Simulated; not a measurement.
## Band gap of HfS2/HfS2 (1T bilayer) from density functionals to GW

What gap does each level of theory give for HfS2/HfS2 (1T bilayer), and in what time?

Program: an electronic-structure code. Level of theory: density functionals, hybrids and G0W0, plane waves, PAW. Results are calculated unless marked as measured.

## 1. The starting structure

The cell holds 6 atoms: 2 Hf and 4 S. Cell: a = 3.570 Å, b = 3.570 Å, c = 40.500 Å, α = 90.0°, β = 90.0°, γ = 120.0°. Regions: layer 1 (HfS2), 3 atoms (1 Hf and 2 S); layer 2 (HfS2), 3 atoms (1 Hf and 2 S). Vacuum lies along c.

The structure was relaxed with PBEsol-D3(BJ). At the settings of the band run the largest force is still 0.08 eV/Å. The runs that relaxed it are not among those shown. Spin-orbit coupling is left out unless a step names it. The Coulomb interaction is cut off across the vacuum.

The logs state that the PAW files were generated under PBE.

## 2. PBEsol on the 6×6×1 mesh

Levels along a band path and on the mesh show where this functional puts the band edges.

This step: DFT, PBEsol, plane waves, PAW; PAW set soft_1.

File input.yaml:

```yaml
crystal:
  lattice:
    - [3.5703808784, 0.0, 0.0]
    - [-1.7851904392, 3.0920405419, 0.0]
    - [0.0, 0.0, 40.5]
  atoms:
    - { symbol: Hf, position: [0.0, 0.0, 0.4290814333] }
    - { symbol: S, position: [0.3333333333, 0.6666666667, 0.4648810298] }
    - { symbol: S, position: [0.6666666667, 0.3333333333, 0.393216192] }
    - { symbol: Hf, position: [0.3333333333, 0.6666666667, 0.5709185667] }
    - { symbol: S, position: [0.6666666667, 0.3333333333, 0.606783808] }
    - { symbol: S, position: [0.0, 0.0, 0.5351189702] }
  periodic: [true, true, false]
kpoints:
  mp_grid: { grid: [6, 6, 1] }
  band_path:
    path:
      - [0, 0, 0]
      - [0.5, 0, 0]
      - [0.3333333333333, 0.3333333333333, 0]
      - [0, 0, 0]
    npoints: 10
hamiltonian:
  xc: pbesol
  pseudopotentials: { kind: paw, paw: { folder: soft_1 }, xc_functional: pbe }
scf:
  occupations: { method: fermi_dirac, width: 0.02 }
  n_extra_bands: 6
output:
  eigenvalues: true
  forces: true
  stress: true
  write_density: true
  write_potential: true
  elf: true
  volumetric_format: npy
```

On the command line:

```console
dft run input.yaml --threads 8 --pin off --max-ram 17510MiB --backend cpu --events-out ev --progress --plain --runs-dir out
```

Numbers of over 12 decimals in the logs are rounded to 6 here.

Output:

```text
scf.n_extra_bands = 6 over 38 filled bands (N_el = 76.0): the run solves 44 bands
Engine: dft, aarch64-unknown-linux-gnu
Pseudopotentials: kind: paw
Pseudopotential: Hf, paw, valence charge 26, recommended cutoff 420 eV (normal), soft_1/Hf.paw
Pseudopotential: S, paw, valence charge 6, recommended cutoff 420 eV (normal), soft_1/S.paw
Functional definition: PBEsol
  exchange = pbesol_x
  correlation = pbesol_c
Crystal: 6 atoms, lattice volume = 447.110 Å³
Basis set: ecut = 420 eV, 8637 PW (Γ), exchange–correlation on 48×48×576 points (8 copies of the dense FFT grid, shifted against one another)
Bands: 44, of which v1, the nominal top of the filled ones, is band 38 counted from 1 (37 counted from 0)
Symmetry: 12 space group operations
Space group: P-3m1 (ITA 164), of the structure as read, at distance tolerance 7.6e-5 Å
k-points: 7 of 36
Non-local potential: Hf, projectors of the file, l = 0: 3, l = 1: 2, l = 2: 2, l = 3: 3
Non-local potential: S, projectors of the file, l = 0: 2, l = 1: 2, l = 2: 1
PAW form: soft (Blöchl's): semilocal exchange-correlation on the pseudo side does not see the compensation charge
PAW frozen core: Hf, regenerated for the run's functional, and the local potential with it (the file was generated under x = pbe(κ = 0.804, μ = 0.219515), c = pbe(β = 0.066725))
PAW frozen core: S, regenerated for the run's functional, and the local potential with it (the file was generated under x = pbe(κ = 0.804, μ = 0.219515), c = pbe(β = 0.066725))
PAW one-centre angular grid: Hf, 590 points (default); XC on 64 Gauss nodes
PAW one-centre angular grid: S, 110 points (default); XC on 64 Gauss nodes
Initial density: superposition of atomic densities (neutral atoms: chi_scale 0, normalization atom)
Initial wavefunctions: pseudopotential atomic-orbital guess
Functional: x = pbesol(κ = 0.804, μ = 0.123457), c = pbesol(β = 0.046)
SCF iter   1: F=—  HF=-34748.150851 eV  |F-HF|=—  |Δ(HF+E_count)|=         —  Δρ=2.71e-2  dr2=4.90e0  ethr=3.10e-3  ⟨swp⟩=14.3  Hψ=2068  notcnv=0
preconditioner: auto → Resta (q_TF=auto, 2.031 Å⁻¹)  ε∞=2.5  [insulator: Δε(μ)=1.642 eV  Ē_g=10.939 eV  σ=0.020 eV  W_gap=1.00  n_scr=26 (ndim 8)  ℏωp=13.6 eV  f_vac=0.699  D(μ)=0.00/eV (n_scr^D=0)  ε∞_Penn≈2.5  vacuum switching on, ρ_ref=8.7e-3 e/Å³]
SCF iter   2: F=—  HF=-34746.708792 eV  |F-HF|=—  |Δ(HF+E_count)|=    1.44e0  Δρ=1.06e-2  dr2=5.52e-1  ethr=3.10e-3  ⟨swp⟩=4.4  Hψ=785  notcnv=0  defer=12
SCF iter   3: F=—  HF=-34746.592576 eV  |F-HF|=—  |Δ(HF+E_count)|=   1.16e-1  Δρ=5.12e-3  dr2=1.05e-1  ethr=7.27e-4  ⟨swp⟩=3.3  Hψ=712  notcnv=0  defer=12
SCF iter   4: F=—  HF=-34746.581922 eV  |F-HF|=—  |Δ(HF+E_count)|=   1.07e-2  Δρ=2.13e-3  dr2=1.28e-2  ethr=1.39e-4  ⟨swp⟩=3.9  Hψ=656  notcnv=0  defer=12
SCF iter   5: F=—  HF=-34746.583644 eV  |F-HF|=—  |Δ(HF+E_count)|=   1.72e-3  Δρ=4.26e-4  dr2=3.93e-3  ethr=1.68e-5  ⟨swp⟩=3.0  Hψ=736  notcnv=0  defer=12
SCF iter   6: F=—  HF=-34746.583087 eV  |F-HF|=—  |Δ(HF+E_count)|=   5.57e-4  Δρ=2.30e-4  dr2=1.27e-3  ethr=5.18e-6  ⟨swp⟩=2.9  Hψ=635  notcnv=0  defer=12
SCF iter   7: F=—  HF=-34746.582978 eV  |F-HF|=—  |Δ(HF+E_count)|=   1.10e-4  Δρ=9.81e-5  dr2=4.29e-5  ethr=1.67e-6  ⟨swp⟩=3.4  Hψ=584  notcnv=0  defer=12
SCF iter   8: F=—  HF=-34746.583087 eV  |F-HF|=—  |Δ(HF+E_count)|=   1.09e-4  Δρ=3.76e-5  dr2=8.38e-6  ethr=5.64e-8  ⟨swp⟩=3.0  Hψ=710  notcnv=0  defer=12
SCF iter   9: F=—  HF=-34746.583095 eV  |F-HF|=—  |Δ(HF+E_count)|=   7.80e-6  Δρ=1.11e-5  dr2=4.61e-7  ethr=1.10e-8  ⟨swp⟩=2.9  Hψ=630  notcnv=0  defer=12
SCF iter  10: F=-34746.583095 eV  HF=-34746.583095 eV  |F-HF|=8.50e-9  |Δ(HF+E_count)|=   9.80e-8  Δρ=2.14e-6  dr2=2.65e-8  ethr=1.32e-10  ⟨swp⟩=29.3  Hψ=4091  notcnv=0
SCF 1 converged in 10 iterations: F = -34746.583095 eV  dr2 = 2.65e-8
[...]
NSCF: frozen V_eff on 31 k-points
WARN: The output density's exchange-correlation potential varies sharply where the density is thin. Do not read a vacuum level from v_tot or v_xc, or from such a field of the output density. On a cell that repeats whose density bears no net charge and no dipole along the vacuum's axis use v_es (v_loc + v_h of the components); under efield.dipole_correction with no amplitude use v_es + v_field, which holds any externa [...]
SCF converged after 10 iterations
Free energy (F): -34746.583095 eV
Harris-Foulkes:  -34746.583095 eV  (|F-HF|=8.50e-9)
Internal energy: -34746.583095 eV  (E = F + TS)
E sigma→0 (E₀):  -34746.583095 eV
Fermi energy:    -5.807374 eV
--- Per-component energies (eV) ---
  E_band       = -1573.314955
  E_kinetic    = 1236.299576
  E_local      = -332532.205955  (includes V_loc(G=0)·N_el)
  E_nonlocal   = 274.883206
  E_hartree    = 165226.157492
  E_xc         = -881.104697
  E_vxc        = -839.305640  (∫ρ·V_xc dr)
  E_paw        = -17523.441258  (= ΣΔE_a)
  E_vpaw       = -165.254179  (= ΣTr[D̂ρ^β])
  E_aug_tail   = 0.000175  (compensation charges beyond the density's cutoff)
  E_ewald      = 149450.078456
  E_core_change = 2.749910  (= ΣΔE_core)
  E_smearing   = -0.000000  (= −TS)
  E_closure    = 0.000000  (closes the sum)
  Σ components = -34746.583095   (vs F -34746.583095, Δ=0.00e0)
--- Forces (eV/Å), atoms counted from 1 ---
  atom   1  Hf     0.00000000     0.00000000    -0.07655516
  atom   2  S      0.00000000     0.00000000    -0.02835292
  atom   3  S      0.00000000    -0.00000000    -0.05797726
  atom   4  Hf    -0.00000000    -0.00000000     0.07655516
  atom   5  S      0.00000000     0.00000000     0.05797726
  atom   6  S      0.00000000    -0.00000000     0.02835292
  max |Σ_I F_I| component: 1.45e-18 eV/Å
--- 2D stress c σ (N/m, compression-positive) ---
        2.231118       0.000000       0.000000
        0.000000       2.231118       0.000000
        0.000000       0.000000       0.000000
  P = ½ c Tr σ = 2.2311 N/m
--- Band table (eV; the first three rows and the last of 7) ---
  k-point 0: bands = [... 34 lower, -6.3063, -6.3063, -6.2011, -6.2011, -4.3123, -4.3123, -4.2882, -4.2882, ... 2 higher]
  k-point 1: bands = [... 34 lower, -7.0609, -6.9543, -6.8292, -6.5080, -4.5386, -4.3809, -3.5024, -3.4290, ... 2 higher]
  k-point 2: bands = [... 34 lower, -7.4203, -7.3445, -7.2710, -7.1899, -5.1873, -4.8560, -2.5379, -2.4625, ... 2 higher]
  k-point 6: bands = [... 34 lower, -8.2958, -8.2636, -7.8636, -7.8636, -3.4943, -3.4943, -2.8266, -2.6652, ... 2 higher]
```

The job ended after 4.9 s (8 threads of Arm Neoverse V1, shared host; peak memory 1.2 GiB).

In the SCF lines HF is the Harris–Foulkes energy and dr2 the Hartree energy of the density residual, in eV; the loop may stop once dr2 is under the threshold and the program's other checks hold. Hψ counts applications of the Hamiltonian.

Numbers from this step:

| Property | Result |
| --- | --- |
| filled bands | 38 |
| gap | 0.7954 eV |
| valence top at | Γ |
| conduction bottom at | M |
| least direct gap | 1.845 eV |
| cell height | 40.5 Å |
| thickness between outer atoms | 8.649 Å |
| ionisation potential (top face) | 6.201 eV |
| electron affinity (top face) | 5.406 eV |

Over mesh and path the gap is 0.795 eV, from k = Γ to k = (0.500, 0.000, 0.000). The least direct gap found is 1.845 eV, at k = (0.500, 0.000, 0.000). The program's warnings for this run: xc potential rough in thin density.

## 3. PBEsol+SOC on the 6×6×1 mesh

This run has two-component orbitals with spin-orbit coupling.

This step: DFT, PBEsol with spin-orbit coupling, plane waves, PAW; PAW set soft_1.

Changes to input.yaml since step 2:

```diff
@@ -16,14 +16,13 @@
   band_path:
-    path:
-      - [0, 0, 0]
-      - [0.5, 0, 0]
-      - [0.3333333333333, 0.3333333333333, 0]
-      - [0, 0, 0]
-    npoints: 10
+    path: [[0.0, 0.0, 0.0], [0.5, 0.0, 0.0], [0.3333333333, 0.3333333333, 0.0]]
+    npoints: 1
 hamiltonian:
   xc: pbesol
-  pseudopotentials: { kind: paw, paw: { folder: soft_1 }, xc_functional: pbe }
+  pseudopotentials: { kind: paw_fr, paw: { folder: soft_1 }, xc_functional: pbe }
 scf:
   occupations: { method: fermi_dirac, width: 0.02 }
-  n_extra_bands: 6
+  n_extra_bands: 12
+magnetization:
+  noncollinear: true
+  spin_orbit: true
 output:
@@ -32,5 +31 @@
   stress: true
-  write_density: true
-  write_potential: true
-  elf: true
-  volumetric_format: npy
```

Output:

```text
[...]
non-collinear run that drives no moment, with spin-orbit: no starting moment large enough to seed its density (crystal.atoms[].spin), no starting occupations that ask for one, no magnetisation constraint and no magnetic field, so the semilocal B_xc is pinned to zero
Crystal: 6 atoms, lattice volume = 447.110 Å³
Basis set: ecut = 420 eV, 8637 PW (Γ), exchange–correlation on 48×48×576 points (8 copies of the dense FFT grid, shifted against one another)
Bands: 88, of which v1, the nominal top of the filled ones, is band 76 counted from 1 (75 counted from 0)
Symmetry: 12 space group operations + 12 with time reversal
[...]
k-points: 7 of 36
Projection manifold: j_resolved (fully-relativistic pseudo-atomic orbitals)
[...]
atom   2  S     -0.00000000     0.00000000    -0.04213154
  atom   3  S     -0.00000000    -0.00000000    -0.04401293
  atom   4  Hf     0.00000000    -0.00000000     0.07658253
  atom   5  S      0.00000000     0.00000000     0.04401293
  atom   6  S     -0.00000000    -0.00000000     0.04213154
  max |Σ_I F_I| component: 1.85e-17 eV/Å
--- 2D stress c σ (N/m, compression-positive) ---
        2.020522      -0.000000       0.000000
       -0.000000       2.020522       0.000000
        0.000000       0.000000       0.000000
  P = ½ c Tr σ = 2.0205 N/m
--- Band table (eV; the first three rows and the last of 7) ---
  k-point 0: bands = [... 72 lower, -6.2376, -6.2376, -6.1319, -6.1319, -4.3311, -4.3311, -4.3102, -4.3102, ... 8 higher]
  k-point 1: bands = [... 72 lower, -6.8341, -6.8341, -6.4970, -6.4970, -4.5337, -4.5337, -4.3794, -4.3794, ... 8 higher]
  k-point 2: bands = [... 72 lower, -7.2197, -7.2197, -7.1618, -7.1618, -5.1797, -5.1797, -4.8498, -4.8498, ... 8 higher]
  k-point 6: bands = [... 72 lower, -7.8630, -7.8630, -7.8489, -7.8489, -3.5028, -3.5028, -3.4946, -3.4946, ... 8 higher]
[key lines of the parts left out:]
SCF converged after 11 iterations
Magnetization: |M| = 0.0000 μB,  M = (+0.0000, +0.0000, +0.0000) μB
Free energy (F): -34783.067663 eV
Fermi energy:    -5.776283 eV
```

Elapsed: 21 s, on 8 threads; peak memory 3.2 GiB.

Numbers from this step:

- gap: 0.7331 eV
- valence top at: Γ
- conduction bottom at: M
- least direct gap: 1.801 eV
- cell height: 40.5 Å
- thickness between outer atoms: 8.649 Å
- ionisation potential (top face): 6.132 eV
- electron affinity (top face): 5.399 eV

Over mesh and listed points the gap is 0.733 eV, from k = Γ to k = (0.500, 0.000, 0.000). The least direct gap found is 1.801 eV, at k = Γ. PBEsol+SOC against PBEsol: 0.733 − 0.795 = −0.062 eV, with the same mesh, set of files (read in its fully relativistic form for the spin-orbit run) and cutoff, and both edges at the same k points. The spin-orbit run sees mesh and listed points alone, so its gap is an upper bound: the coupling can move an edge off these points, and the change over the zone, its sign included where it is small, is not known.

## 4. HSE06 on the 6×6×1 mesh

HSE06 mixes in a quarter of exact exchange at short range.

This step: DFT, HSE06, plane waves, PAW; PAW set soft_1.

input.yaml, the sections that differ from step 3:

```yaml
hamiltonian:
  xc: hse06
  pseudopotentials: { kind: paw, paw: { folder: soft_1 } }
scf:
  occupations: { method: fixed }
  n_extra_bands: 6
output:
  eigenvalues: true
# crystal, kpoints: as in step 3
# magnetization: removed
```

Output:

```text
[...]
davidson cushion auto → on  (no smearing: the cushion is to keep the highest requested band from converging to the state above it; pin scf.eigensolver.cushion to override)
Crystal: 6 atoms, lattice volume = 447.110 Å³
Basis set: ecut = 420 eV, 8637 PW (Γ)
Bands: 44, of which v1, the nominal top of the filled ones, is band 38 counted from 1 (37 counted from 0)
Symmetry: 12 space group operations
[...]
k-points: 7 of 36
[...]
k-point 0: bands = [... 34 lower, -6.9611, -6.9611, -6.8486, -6.8486, -3.9239, -3.9239, -3.8987, -3.8987, ... 2 higher]
  k-point 1: bands = [... 34 lower, -7.7623, -7.6176, -7.4814, -7.1690, -4.1879, -4.0232, -3.0727, -2.9987, ... 2 higher]
  k-point 2: bands = [... 34 lower, -8.1769, -8.0640, -8.0167, -7.9239, -4.9026, -4.5497, -1.9881, -1.9046, ... 2 higher]
  k-point 6: bands = [... 34 lower, -9.1358, -9.1023, -8.6924, -8.6924, -3.0250, -3.0250, -2.3196, -2.1533, ... 2 higher]
  the weakly bound empty levels are not read free of the cell's end (exact_exchange)
[key lines of the parts left out:]
Free energy (F): -35065.198126 eV
Fermi energy:    -6.848570 eV
```

The job ended after 72 s (8 threads; peak memory 7.1 GiB).

Numbers from this step:

- gap: 1.688 eV
- valence top at: Γ
- conduction bottom at: M
- least direct gap: 2.876 eV
- ionisation potential (top face): 6.849 eV
- electron affinity (top face): 5.161 eV
- exact-exchange fraction: 0.25

Over mesh and listed points the gap is 1.688 eV, from k = Γ to k = (0.500, 0.000, 0.000). The least direct gap found is 2.876 eV, at k = (0.500, 0.000, 0.000). HSE06 against PBEsol: 1.688 − 0.795 = +0.893 eV, with the same mesh, files and cutoff, and both edges at the same k points.

## 5. G0W0@PBEsol, 6×6×1 mesh, 659 empty bands, screening to 75 eV, PAW set soft_1 files

G0W0 replaces the xc potential by a self-energy built once from the orbitals of the start. Levels are corrected in the window of bands that the input names, at points of the mesh.

This step: G0W0 on PBEsol, plane waves, PAW; PAW set soft_1.

Changes to input.yaml since step 4:

```diff
@@ -15,12 +15,13 @@
   mp_grid: { grid: [6, 6, 1] }
-  band_path:
-    path: [[0.0, 0.0, 0.0], [0.5, 0.0, 0.0], [0.3333333333, 0.3333333333, 0.0]]
-    npoints: 1
 hamiltonian:
-  xc: hse06
-  pseudopotentials: { kind: paw, paw: { folder: soft_1 } }
+  xc: pbesol
+  pseudopotentials: { kind: paw, paw: { folder: soft_1 }, xc_functional: pbe }
 scf:
   occupations: { method: fixed }
-  n_extra_bands: 6
-output:
-  eigenvalues: true
+  convergence: { dr2_threshold: 1.0e-10 }
+gw:
+  n_empty_bands: 659
+  ecut_chi: 75.0
+  qp_bands: [v2, c2]
+  qp_kpoints: band_edges
+  screening: { model: contour_deformation }
```

Output:

```text
[...]
Crystal: 6 atoms, lattice volume = 447.110 Å³
Basis set: ecut = 420 eV, 8637 PW (Γ)
Bands: 46, of which v1, the nominal top of the filled ones, is band 38 counted from 1 (37 counted from 0)
Symmetry: 12 space group operations
[...]
k-points: 7 of 36
[...]
1    40     -4.3804   -10.6886    -4.2965   -15.6832  0.7356    -3.6650    -3.6823  root
[...]
3    37     -7.4262   -18.6159     2.3553   -15.7614  0.7185    -7.9346    -7.9253  root
     3    38     -7.2503   -18.7408     2.2934   -15.9611  0.7226    -7.7447    -7.7365  root
     3    39     -5.4052   -10.2969    -3.6170   -14.4939  0.7439    -4.8159    -4.8254  root
     3    40     -5.0547   -10.5556    -3.8546   -15.0428  0.7384    -4.4094    -4.4220  root
[key lines of the parts left out:]
SCF converged after 14 iterations
Free energy (F): -34746.583194 eV
Fermi energy:    -6.200649 eV
```

Wall time 5.2 min (8 threads); peak memory 8.7 GiB; 39 min of CPU time.

This step gave:

```yaml
bands_summed: 697
plane_waves_in_the_screening_matrix: 711
g0w0_gap_over_the_corrected_points: 1.781 eV
k_of_the_valence_top: 0, 0, 0
k_of_the_conduction_bottom: 0, -0.5, 0
starting_gap_on_the_mesh: 0.7954 eV
z_at_the_valence_top: 0.7322
z_at_the_conduction_bottom: 0.7439
least_direct_g0w0_gap_over_the_corrected_points: 2.911 eV
```

Over 4 of 7 irreducible mesh points the G0W0 gap is 1.781 eV, from k = Γ to k = (0.000, -0.500, 0.000). The PBEsol gap of this run on the mesh is 0.795 eV. The two states that bound the G0W0 gap lie that far apart at the start, so the correction of the gap is 1.781 − 0.795 = +0.986 eV.

## 6. The ladder

Each gap is the least one over the points named; times are wall times on shared hosts, not benchmarks. A G0W0 time includes the run's own self-consistent start. Runs with listed points see these and the mesh alone, so an edge that moves elsewhere is missed. Rows marked * are further runs, not shown as steps, whose inputs differ from the G0W0 step on the same start in the columns given; solver thresholds can differ too. Symmetry makes (0.500, 0.000, 0.000) and (0.000, -0.500, 0.000) one point.

```csv
level,mesh,"files, cutoff","bands summed, screening",points,gap (eV),valence top,conduction bottom,least direct gap (eV),time
PBEsol,6×6×1,"soft_1 PAW, 420 eV",-,mesh and path,0.795,Γ,"(0.500, 0.000, 0.000)",1.845,4.9 s
PBEsol+SOC,6×6×1,"soft_1 PAW, 420 eV",-,mesh and listed points,0.733,Γ,"(0.500, 0.000, 0.000)",1.801,21 s
HSE06,6×6×1,"soft_1 PAW, 420 eV",-,mesh and listed points,1.688,Γ,"(0.500, 0.000, 0.000)",2.876,72 s
G0W0@PBEsol*,6×6×1,"soft_1 PAW, 420 eV","304, 41 eV",4 of 7 irreducible mesh points,1.697,Γ,"(0.000, -0.500, 0.000)",2.858,62 s
G0W0@PBEsol,6×6×1,"soft_1 PAW, 420 eV","697, 75 eV",4 of 7 irreducible mesh points,1.781,Γ,"(0.000, -0.500, 0.000)",2.911,5.2 min
```

## 7. Summary of results

- PBEsol, over mesh and path: 0.795 eV
- PBEsol+SOC, over mesh and listed points: 0.733 eV
- HSE06, over mesh and listed points: 1.688 eV
- G0W0@PBEsol (697 bands, 6×6×1), over 4 of 7 irreducible mesh points: 1.781 eV
- known limits: finite bands, screening cutoff and k mesh; no spin-orbit coupling in G0W0

**Reading.** The rows run from 0.733 eV (PBEsol+SOC) to 1.781 eV (G0W0@PBEsol (697 bands, 6×6×1)). They differ in bands and screening cutoff of G0W0 and the points over which the gap was sought as well as in level, so only pairs that share these are like for like. PBEsol+SOC against PBEsol: 0.733 − 0.795 = −0.062 eV, with the same mesh, set of files (read in its fully relativistic form for the spin-orbit run) and cutoff, and both edges at the same k points. The spin-orbit run sees mesh and listed points alone, so its gap is an upper bound: the coupling can move an edge off these points, and the change over the zone, its sign included where it is small, is not known. HSE06 against PBEsol: 1.688 − 0.795 = +0.893 eV, with the same mesh, files and cutoff, and both edges at the same k points. G0W0@PBEsol (697 bands, 6×6×1) moves the gap of its own start on the mesh by 1.781 − 0.795 = +0.986 eV, between the same two levels. Both edges that PBEsol shows over mesh and path lie at k points where levels were corrected. Levels at other points were not corrected, so a lower G0W0 gap elsewhere in the zone is not ruled out. What spin-orbit coupling does to the G0W0 levels was not computed, so no sum with the G0W0 gap is formed. For G0W0@PBEsol: from 304 bands and 41 eV to 697 bands and 75 eV the gap moves by 1.781 − 1.697 = +0.084 eV; bands and screening cutoff rise together, so their parts are not told apart. Two runs can't test a law of convergence, so the limit is not known. The G0W0 runs are scalar-relativistic. No pair of G0W0 runs that differ in the mesh alone is shown (6×6×1 is a supercell whose nearest images lie 21 Å apart), so the error from the mesh is not known here. G0W0 is shown with one set of atomic data (soft_1 PAW), so the error from the files is not known here.

[Paths, hosts, dates, memory and timing lines, banners, echoed tables and standing remarks are left out of the program output.]

[Logs are printed without paths, hosts, clocks, repeated set-up lines and the standing remarks that a program may print on its own settings, such as how far it seeks lower states.]

[Runs of the session that timed out or met a known fault of the program may be left out.]

[Cells called generated may have been cut or substituted from an entry of the Crystallography Open Database or the Materials Project.]

[Hosts, paths, dates, database ids (printed as entryN), source tags and the programs' standing remarks are cut or masked in the printed files.]
